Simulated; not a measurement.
# Ga2SSe bilayer, AA': dipole of the cell against applied field, fitted and tested on a withheld row

System: Ga2SSe bilayer, AA', 2 Se, 4 Ga and 2 S in the cell. Cell as run: a = 3.681, b = 3.681, c = 30.581 Å, angles 90.0, 90.0, 120.0°, 8 atoms. From the study “Ga2SSe bilayer (AA') in a perpendicular field”.

Method: plane-wave DFT, PBE-D3(BJ), built-in PAW; response to a field along the normal, atoms held. The program's warnings: xc potential rough in thin density. Semilocal functionals give gaps that are too small, and excitons are not included. The field series itself is without spin-orbit coupling.

The table, with one value held back:

| applied field (V/Å) | dipole of the cell (e·Å) |
| --- | --- |
| -0.05 | -0.0746 |
| 0 | ? |
| 0.05 | 0.0105 |
| 0.1 | 0.0531 |
| 0.2 | 0.1383 |
| 0.3 | 0.2236 |

**Question.** What dipole of the cell should the row at applied field = 0 V/Å hold? Fit a suitable law to the other rows.

**Law.** In a weak field the induced dipole is proportional to the field, so the points should lie on a straight line whose intercept is the permanent dipole. In symbols, p = c0 + c1 F, with dipole of the cell in e·Å.

**Fit.** Least squares on 5 rows: the means are 0.12 for F and 0.07018 for the value; the sums about the means are Sxx = 0.073 and Sxy = 0.062197. So c1 = Sxy/Sxx = 0.852014 and c0 = 0.07018 − c1 × 0.12 = -0.032062.

| applied field (V/Å) | computed | fit | computed − fit |
| --- | --- | --- | --- |
| -0.05 | -0.0746 | -0.07466 | 0.00006 |
| 0.05 | 0.0105 | 0.01054 | -0.00004 |
| 0.1 | 0.0531 | 0.05314 | -0.00004 |
| 0.2 | 0.1383 | 0.13834 | -0.00004 |
| 0.3 | 0.2236 | 0.22354 | 0.00006 |

The slope, 0.852 e Å²/V, is the response of the cell; times 14.40 eV Å it is a polarisability volume α of 12.3 Å³. Over the cell's area of 11.74 Å², 4πα/A = 13.1 Å, which in a slab model is d (1 − 1/ε).

**Prediction.** At applied field = 0 V/Å the law predicts -0.03206 e·Å. The computed value is -0.0320 e·Å, within one unit of its last digit of the prediction. The row lies between fitted rows, so this is an interpolation. The miss is of the size of the rounding of the printed values.

Measured cost of this study's runs, whether or not they are used above (PBE-D3(BJ), Ga2SeS, 8 atoms, k-mesh 18×18×1, cutoff 420 eV), all on 4 threads of Arm Neoverse V2, shared host:

| run | runs | wall time |
| --- | --- | --- |
| SCF, bands and DOS | 2 | 59 to 65 s each |
| SCF and bands | 4 | 42 to 44 s each |

[Hosts, paths, dates, database ids (printed as entryN), source tags and the programs' standing remarks are cut or masked in the printed files.]

[Maps of the electrostatic potential energy from the program leave out the sawtooth potential of an applied field or a dipole correction, so their vacuum need not be flat; planar profiles and work functions include it.]
